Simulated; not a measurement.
# Screened interactions in TaSe2 (1T sheet)

Aim: U, U′ and J for the Ta t2g shell of TaSe2 (1T sheet).

Main program and level: unnamed code; non-magnetic PBE, then constrained RPA, plane waves, PAW.

This is a report of a sequence of runs, with most program output left out.

**1. Set-up**

The cell holds 3 atoms: 1 Ta and 2 Se. Its edges and angles: a = 3.530 Å, b = 3.530 Å, c = 29.947 Å, α = 90.0°, β = 90.0°, γ = 120.0°. Vacuum lies along c.

The structure was relaxed with PBE. The structure was generated from a model, not taken from a measurement. At the settings of the band run the largest force is still 0.14 eV/Å. The runs that relaxed it are not among those shown. The program's search for lower electronic states was switched off, so nothing shows that the state found is the lowest. Spin-orbit coupling is left out unless a step names it. The default PAW set here is soft_2. Its files were made with PBE. The Coulomb interaction is cut off across the vacuum.

**2. PBE bands and orbital weights**

This step: DFT, PBE, plane waves, PAW.

input.yaml reads:

```yaml
crystal:
  lattice:
    - [0.0, 2.49597333, 2.49597333]
    - [2.49597333, -2.49597333, 0.0]
    - [17.28985399, 17.28985399, -17.28985399]
  atoms:
    - { symbol: Ta, position: [0.0, 0.0, 0.3184544851] }
    - { symbol: Se, position: [0.3333333333, 0.6666666667, 0.3729018193] }
    - { symbol: Se, position: [0.6666666667, 0.3333333333, 0.2640071508] }
  periodic: [true, true, false]
kpoints:
  mp_grid: { grid: [9, 9, 1] }
  band_path:
    path:
      - [0.0, 0.0, 0.0]
      - [0.5, 0.0, 0.0]
      - [0.33333333, 0.33333333, 0.0]
      - [0.0, 0.0, 0.0]
    npoints: 10
hamiltonian:
  xc: pbe
scf:
  occupations: { method: gaussian, width: 0.08 }
  n_extra_bands: 19
  max_iter: 150
  lower_state_search: "off"
output:
  eigenvalues: true
  forces: true
  stress: true
  fatbands: true
  write_density: true
  write_potential: true
  elf: true
  volumetric_format: npy
```

Launch:

```sh
$ dft run input.yaml --threads 8 --pin off --max-ram 14745MiB --backend cpu --events-out ev --progress --plain --runs-dir out
```

Wall time 5.5 s (8 threads of Arm Neoverse V2, shared host); peak memory 0.93 GiB; 40 s of CPU time.

Electronic bands along the path, in eV, zero at the Fermi level:

```tsv
point	band 19	band 20	band 21	band 22	band 23	band 24	band 25	band 26
Γ	-3.19	-2.30	-0.19	-0.19	0.14	0.14	0.27	3.80
halfway	-3.68	-3.04	-1.85	-1.56	-0.45	1.50	1.54	3.11
M	-3.88	-3.31	-2.56	-1.56	-0.97	2.02	2.50	4.10
halfway	-3.75	-3.47	-3.17	-2.65	0.19	1.91	2.11	3.49
K	-4.76	-3.26	-3.26	-3.22	1.20	1.50	1.50	3.92
halfway	-4.00	-2.93	-2.75	-1.77	0.29	0.86	2.04	3.07
Γ	-3.19	-2.30	-0.19	-0.19	0.14	0.14	0.27	3.80
```

Of the projections kept (Ta 5d, Se 4p), the largest for each band there; the rest of the weight can lie on other orbitals:

```tsv
point	band 19	band 20	band 21	band 22	band 23	band 24	band 25	band 26
Γ	Ta 5d 0.57	Se 4p 0.99	Se 4p 0.99	Se 4p 0.99	Ta 5d 0.97	Ta 5d 0.97	Ta 5d 0.68	Se 4p 0.08
M	Se 4p 0.55	Se 4p 0.53	Se 4p 0.95	Se 4p 0.97	Ta 5d 0.75	Ta 5d 1.00	Ta 5d 0.82	Se 4p 0.23
K	Se 4p 0.67	Se 4p 0.67	Se 4p 0.67	Se 4p 0.97	Ta 5d 0.85	Ta 5d 0.68	Ta 5d 0.68	Ta 5d 0.50
Γ	Ta 5d 0.57	Se 4p 0.99	Se 4p 0.99	Se 4p 0.99	Ta 5d 0.97	Ta 5d 0.97	Ta 5d 0.68	Se 4p 0.08
```

Valence density in the ca plane at fractional y = 0.000, with atoms of Ta within 0.2 Å of it. It is the smooth field of the valence electrons, not physical close to the nuclei.

Ten steps, logarithmic in the rise over the least value, from '0' (0.0 e/Å³) to '9' (4.3 e/Å³), each cell a mean:
```
00000000000000000012346999963221000000000000
00000000000000000123345788744321100000000000
00000000000000000133444455444432100000000000
00000000000000001234554433445543210000000000
00000000000000001234554333445543210000000000
00000000000000001234444444444443200000000000
00000000000000000123444676544332100000000000
00000000000000000112346899853321000000000000
00000000000000000012247999963221000000000000
```
Columns run along c (16.0 Å, from fractional 0.02 to 0.56 of the cell), rows up along a (3.5 Å). Atoms in or near the plane, at fractional coordinates: Ta at (0.32, 0.00).

Electrostatic potential energy in the ca plane at fractional y = 0.000, with atoms of Ta within 0.2 Å of it. With pseudopotentials it is smooth inside the atoms' cores, unlike the true potential.

Ten even steps from '0' (-38 eV) to '9' (0 eV), each cell a mean:
```
99999999999999999999973000048999999999999999
99999999999999999999985200268999999999999999
99999999999999999998887655788889999999999999
99999999999999999987778888887788999999999999
99999999999999999987678888887678999999999999
99999999999999999998888877888889999999999999
99999999999999999999887422578899999999999999
99999999999999999999974000058999999999999999
99999999999999999999972000037999999999999999
```
Columns run along c (16.0 Å, from fractional 0.02 to 0.56 of the cell; values clipped at the 3rd and 97th percentile), rows up along a (3.5 Å). Atoms in or near the plane, at fractional coordinates: Ta at (0.32, 0.00).

**3. Constrained RPA: Ta t2g, bands v1 to c2, 6×6×1 mesh, medium accuracy**

Constrained RPA screens the interaction with every transition except those inside the target bands, which a later many-body model would treat itself.

This step: constrained RPA on PBE, plane waves, PAW.

input.yaml, the sections that differ from step 2:

```yaml
kpoints:
  mp_grid: { grid: [9, 9, 1] }
output:
  crpa:
    kmesh: [6, 6, 1]
    target_bands: [v1, c2]
    projections: [{ species: Ta, l: d, shell: 5, orbitals: [dxz, dyz, dxy] }]
  local_orbitals:
    kmesh: [12, 12, 1]
    orbitals: [{ species: Ta, l: d, shell: 5, orbitals: [dxz, dyz, dxy] }]
    window: { bands: [v1, c2] }
    seedname: lo
# crystal, hamiltonian, scf: as in step 2
```

The job ended after 89 s (8 threads; peak memory 2.8 GiB).

Numbers from this step:

| Item | Value |
| --- | --- |
| U | 1.571 eV |
| U prime (inter-orbital) | 1.118 eV |
| J | 0.2064 eV |
| bare V | 8.774 eV |
| bare J | 0.3000 eV |
| stated bound on U | 0.001863 eV |
| U over bare V | 0.1790 |
| electrons in the window | 1.0000 |
| head of the constrained inverse dielectric matrix | 0.2884 |
| least eigenvalue of the projection's overlap | 0.5019 |
| target functions | 3 |
| bands in the sums | 50 |
| r.m.s. miss of the model bands | 0.01834 eV |
| width of the target bands | 3.465 eV |
| weight of the projected orbitals in the window | 0.7437 |

On the Ta t2g shell, screening brings the on-site interaction from 8.8 eV down to U = 1.57 eV.

Kanamori averages over each shell's functions. Crpa shells, by row:

```tsv
site	element	shell	orbitals	U (eV)	U' (eV)	J (eV)	bare V (eV)	bare V' (eV)	bare J (eV)	bound on U (eV)
1	Ta	5D	3	1.571	1.118	0.2064	8.774	8.076	0.3	0.001863
```

Density-density elements U_iijj, eV. U matrix, by row:

```tsv
orbital	Ta1 dxz	Ta1 dyz	Ta1 dxy
Ta1 dxz	1.571	1.118	1.118
Ta1 dyz	1.118	1.571	1.118
Ta1 dxy	1.118	1.118	1.571
```

Exchange elements U_ijji, eV. J matrix, by row:

```tsv
orbital	Ta1 dxz	Ta1 dyz	Ta1 dxy
Ta1 dxz	-	0.206	0.206
Ta1 dyz	0.206	-	0.206
Ta1 dxy	0.206	0.206	-
```

Projected local orbitals of the target window. Electronic bands along the path, in eV, zero at the Fermi level; # counts the bands kept:

```tsv
point	#1	#2	#3
Γ	0.14	0.14	0.27
halfway	-0.45	1.50	1.54
M	-0.97	2.02	2.50
halfway	0.19	1.91	2.11
K	1.20	1.50	1.50
halfway	0.29	0.86	2.04
Γ	0.14	0.14	0.27
```

The same for Kohn-Sham, solved directly:

```tsv
point	#1	#2	#3
Γ	0.14	0.14	0.27
M	-0.97	2.02	2.50
K	1.20	1.50	1.50
Γ	0.14	0.14	0.27
```

Onsite levels, by row:

```tsv
orbital	level less Fermi level (eV)
Ta1 dxz	1.111
Ta1 dyz	1.111
Ta1 dxy	1.111
```

Largest distinct elements between sites. Hoppings, by row:

```tsv
from	to	cell	distance (Å)	t (eV)
Ta1 dxy	Ta1 dxy	0 1 0	3.53	-0.5965
Ta1 dyz	Ta1 dyz	0 -1 0	3.53	0.1457
Ta1 dyz	Ta1 dyz	2 0 0	7.06	-0.0579
Ta1 dyz	Ta1 dxy	-1 1 0	6.114	0.055
Ta1 dyz	Ta1 dyz	3 0 0	10.59	-0.0527
Ta1 dyz	Ta1 dxz	0 1 0	3.53	0.0522
Ta1 dxz	Ta1 dxy	1 -2 0	9.339	-0.033
Ta1 dxy	Ta1 dyz	0 1 0	3.53	0.0288
Ta1 dxy	Ta1 dxy	0 -4 0	14.12	-0.0265
Ta1 dxz	Ta1 dxz	-5 -5 0	17.65	-0.0175
Ta1 dxz	Ta1 dxy	2 0 0	7.06	0.0166
Ta1 dxz	Ta1 dxz	-1 1 0	6.114	0.0147
```

**4. Constrained RPA: Ta t2g + anion p, bands v7 to c2, 6×6×1 mesh, medium accuracy**

input.yaml, the sections that differ from step 3:

```yaml
output:
  crpa:
    kmesh: [6, 6, 1]
    target_bands: [v7, c2]
    projections:
      - { species: Ta, l: d, shell: 5, orbitals: [dxz, dyz, dxy] }
      - { species: Se, l: p, shell: 4 }
  local_orbitals:
    kmesh: [12, 12, 1]
    orbitals:
      - { species: Ta, l: d, shell: 5, orbitals: [dxz, dyz, dxy] }
      - { species: Se, l: p, shell: 4 }
    window: { bands: [v7, c2] }
    seedname: lo
# crystal, kpoints, hamiltonian, scf: as in step 3
```

Wall time 5.1 min (8 threads); peak memory 3 GiB.

This step gave:

```
U                                                 : 4.350 eV
U prime (inter-orbital)                           : 3.618 eV
J                                                 : 0.3433 eV
bare V                                            : 11.50 eV
bare J                                            : 0.4605 eV
stated bound on U                                 : 0.01086 eV
U over bare V                                     : 0.3782
electrons in the window                           : 13.00
head of the constrained inverse dielectric matrix : 0.6912
least eigenvalue of the projection's overlap      : 0.4343
target functions                                  : 9
bands in the sums                                 : 50
r.m.s. miss of the model bands                    : 0.001763 eV
width of the target bands                         : 8.741 eV
weight of the projected orbitals in the window    : 0.9407
```

On the Ta t2g shell, screening brings the on-site interaction from 11.5 eV down to U = 4.35 eV.

Kanamori averages over each shell's functions. Crpa shells, by row:

```tsv
site	element	shell	orbitals	U (eV)	U' (eV)	J (eV)	bare V (eV)	bare V' (eV)	bare J (eV)	bound on U (eV)
1	Ta	5D	3	4.35	3.618	0.3433	11.5	10.52	0.4605	0.01086
2	Se	4P	3	4.598	3.694	0.3332	10.71	9.214	0.5317	0.01169
3	Se	4P	3	4.598	3.694	0.3332	10.71	9.214	0.5317	0.01169
```

Projected local orbitals of the target window. The electronic bands at the labelled points (eV, zero at the Fermi level; # counts the bands kept):

```tsv
point	#3	#4	#5	#6	#7	#8	#9
Γ	-3.19	-2.30	-0.19	-0.19	0.14	0.14	0.27
halfway	-3.68	-3.04	-1.85	-1.56	-0.45	1.50	1.54
M	-3.88	-3.31	-2.56	-1.56	-0.97	2.02	2.50
halfway	-3.75	-3.47	-3.17	-2.65	0.19	1.91	2.11
K	-4.76	-3.26	-3.26	-3.22	1.20	1.50	1.50
halfway	-4.00	-2.93	-2.75	-1.77	0.29	0.86	2.04
Γ	-3.19	-2.30	-0.19	-0.19	0.14	0.14	0.27
```

The same for Kohn-Sham, solved directly:

```tsv
point	#3	#4	#5	#6	#7	#8	#9
Γ	-3.19	-2.30	-0.19	-0.19	0.14	0.14	0.27
M	-3.88	-3.31	-2.56	-1.56	-0.97	2.02	2.50
K	-4.76	-3.26	-3.26	-3.22	1.20	1.50	1.50
Γ	-3.19	-2.30	-0.19	-0.19	0.14	0.14	0.27
```

Onsite levels, by row:

```tsv
orbital	level less Fermi level (eV)
Ta1 dxz	-0.0723
Ta1 dyz	-0.0723
Ta1 dxy	-0.0723
Se2 pz	-2.969
Se2 px	-2.969
Se2 py	-2.969
Se3 pz	-2.969
Se3 px	-2.969
Se3 py	-2.969
```

Largest distinct elements between sites. Hoppings, by row:

```tsv
from	to	cell	distance (Å)	t (eV)
Se3 px	Ta1 dxz	0 0 0	2.61	-1.029
Se2 py	Se3 py	-1 1 0	5.22	0.8256
Ta1 dxy	Ta1 dxy	0 -1 0	3.53	-0.7222
Se3 py	Se3 py	-1 0 0	3.53	0.2677
Se3 pz	Se3 py	-1 0 0	3.53	0.2669
Se2 py	Se3 py	-1 0 0	3.845	0.232
Se2 pz	Se2 py	-1 0 0	3.53	0.2173
Ta1 dyz	Ta1 dyz	0 1 0	3.53	0.1895
Se2 px	Se3 px	1 1 0	5.22	-0.1109
Ta1 dxy	Ta1 dxy	0 2 0	7.06	0.1039
Ta1 dxz	Se2 py	-1 -2 0	4.39	0.0933
Se3 pz	Se3 pz	0 -1 0	3.53	-0.0835
```

**5. The windows together**

Times are wall times on 8 threads of Arm Neoverse V2, shared host, good to a factor of about two.

```tsv
target	bands	functions	width (eV)	bare V (eV)	U (eV)	U′ (eV)	J (eV)	U/V	time
Ta t2g	v1–c2	3	3.46	8.77	1.57	1.12	0.21	0.18	89 s
Ta t2g + anion p	v7–c2	9	8.74	11.50	4.35	3.62	0.34	0.38	5.1 min
```

**6. Outcome**

```yaml
ta_t2g: U 1.57 eV, U′ 1.12 eV, J 0.21 eV, bare V 8.8 eV
ta_t2g_anion_p: U 4.35 eV, U′ 3.62 eV, J 0.34 eV, bare V 11.5 eV
method: constrained RPA on non-magnetic PBE, 6×6×1 mesh, static; search for lower states off
```

In words: For Ta t2g, screening cuts the on-site interaction from 8.77 eV to 1.57 eV. U − 2J differs from U′ by +0.04 eV, so the Kanamori relation holds well. U is 0.45 times the width of the target bands. With the window Ta t2g + anion p U becomes 4.35 eV and the bare V 11.50 eV, so U/V goes from 0.18 to 0.38. The parent state is non-magnetic and the interaction static (zero frequency); U depends on the window and the orbitals, so it belongs to this model alone. The bands cross the Fermi level under this constraint, which need not be the crystal's state: magnetic order, correlation or a lattice distortion may open a gap. Spin-orbit coupling, which is strong for atoms this heavy, is left out. A window that holds the anion p bands defines a model with explicit ligands; its U belongs to that model and is not the U of DFT+U.

[Paths, hosts, dates, memory and timing lines, banners, echoed tables and standing remarks are left out of the program output.]

[Logs are printed without paths, hosts, clocks, repeated set-up lines and the standing remarks that a program may print on its own settings, such as how far it seeks lower states.]

[Runs of the session that timed out or met a known fault of the program may be left out.]

[Hosts, paths, dates, database ids (printed as entryN), source tags and the programs' standing remarks are cut or masked in the printed files.]
